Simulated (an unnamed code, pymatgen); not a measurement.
**CuRe: diffraction from a script**

Wanted: positions, intensities and indices of the lines of CuRe. The structure is made up (other elements in a known structure type) and was relaxed with DFT (PBE) in that symmetry; it need not be stable.

Library: pymatgen 2026.9.24; kinematic powder neutron diffraction, constant wavelength, bound coherent scattering lengths of natural elements, Lorentz factor 1/(sin² θ cos θ), nuclear scattering alone.

## Run 1: neutrons of λ = 1.494 Å

run.py:

```python
from pymatgen.analysis.diffraction.neutron import NDCalculator
from pymatgen.core import Lattice, Structure

s = Structure.from_spacegroup(
    "P-6m2", Lattice.hexagonal(2.67213, 4.44361),
    ["Re", "Cu"],
    [[0, 0, 0.5],
     [2/3, 1/3, 0]], tol=1e-3)
print(s.composition.formula, "|", len(s), "sites | density %.3f g/cm^3" % s.density)
calc = NDCalculator(wavelength=1.494)
pat = calc.get_pattern(s, two_theta_range=(5, 80))
print("two_theta,d_spacing,intensity,reflections")
for tt, d, i, hkls in zip(pat.x, pat.d_hkls, pat.y, pat.hkls):
    if i < 0.1:
        continue
    print(f"{tt:.3f},{d:.4f},{i:.2f}," + " ".join("(" + " ".join(map(str, h["hkl"])) + ")x%d" % h["multiplicity"] for h in hkls))
```

```console
$ python run.py
```

```text
Cu1 Re1 | 2 sites | density 15.093 g/cm^3
two_theta,d_spacing,intensity,reflections
19.355,4.4436,0.75,(0 0 0 1)x2
37.665,2.3141,21.28,(1 0 -1 0)x6
39.293,2.2218,25.69,(0 0 0 2)x2
42.686,2.0525,100.00,(1 0 -1 1)x12
55.561,1.6027,21.83,(1 0 -1 2)x12
67.988,1.3361,31.65,(2 -1 -1 0)x6
71.441,1.2795,0.45,(2 -1 -1 1)x12
73.565,1.2475,42.96,(1 0 -1 3)x12
```

It took 1.3 s on 4 threads of Arm Neoverse V2 (shared host), peak memory 0.17 GiB.

8 lines are printed; the strongest is 101 at 42.69° (d = 2.053 Å).

## Run 2: neutrons of λ = 1.494 Å

Changes to run.py:

```diff
@@ -6 +6 @@
-    ["Re", "Cu"],
+    [{"Re": 0.6, "Cu": 0.4}, {"Cu": 0.6, "Re": 0.4}],
```

```console
$ python run.py
```

```text
Cu1 Re1 | 2 sites | density 15.093 g/cm^3
two_theta,d_spacing,intensity,reflections
37.665,2.3141,20.87,(1 0 -1 0)x6
39.293,2.2218,25.75,(0 0 0 2)x2
42.686,2.0525,100.00,(1 0 -1 1)x12
55.561,1.6027,21.41,(1 0 -1 2)x12
67.988,1.3361,31.73,(2 -1 -1 0)x6
73.565,1.2475,42.96,(1 0 -1 3)x12
```

Time and hardware: 1.4 s on 4 threads of Arm Neoverse V2, with other jobs on the host, peak memory 0.17 GiB.

6 lines are printed; the strongest is 101 at 42.69° (d = 2.053 Å), with Cu on site 2 exchanged with Re on site 1, x = 0.4.

**Reading.** The cell of run 1 is hexagonal, P-6m2. In the true structure no condition holds for general hkl: the lattice is primitive. The space group sets no further condition on zones or rows. Absences alone leave P3, P-3, P312, P321, P3m1, P31m, P-31m, P-3m1, P6, P-6, P6/m, P622, P6mm, P-6m2, P-62m and P6/mmm; intensities must choose among them. pymatgen writes hexagonal indices with four numbers and prints one member of each family of equal d, which need not be the member that the centring allows; its multiplicities count absent members too.

[Logs are printed without paths, hosts, clocks, repeated set-up lines and the standing remarks that a program may print on its own settings, such as how far it seeks lower states.]

[A formula made up here can match a known compound.]
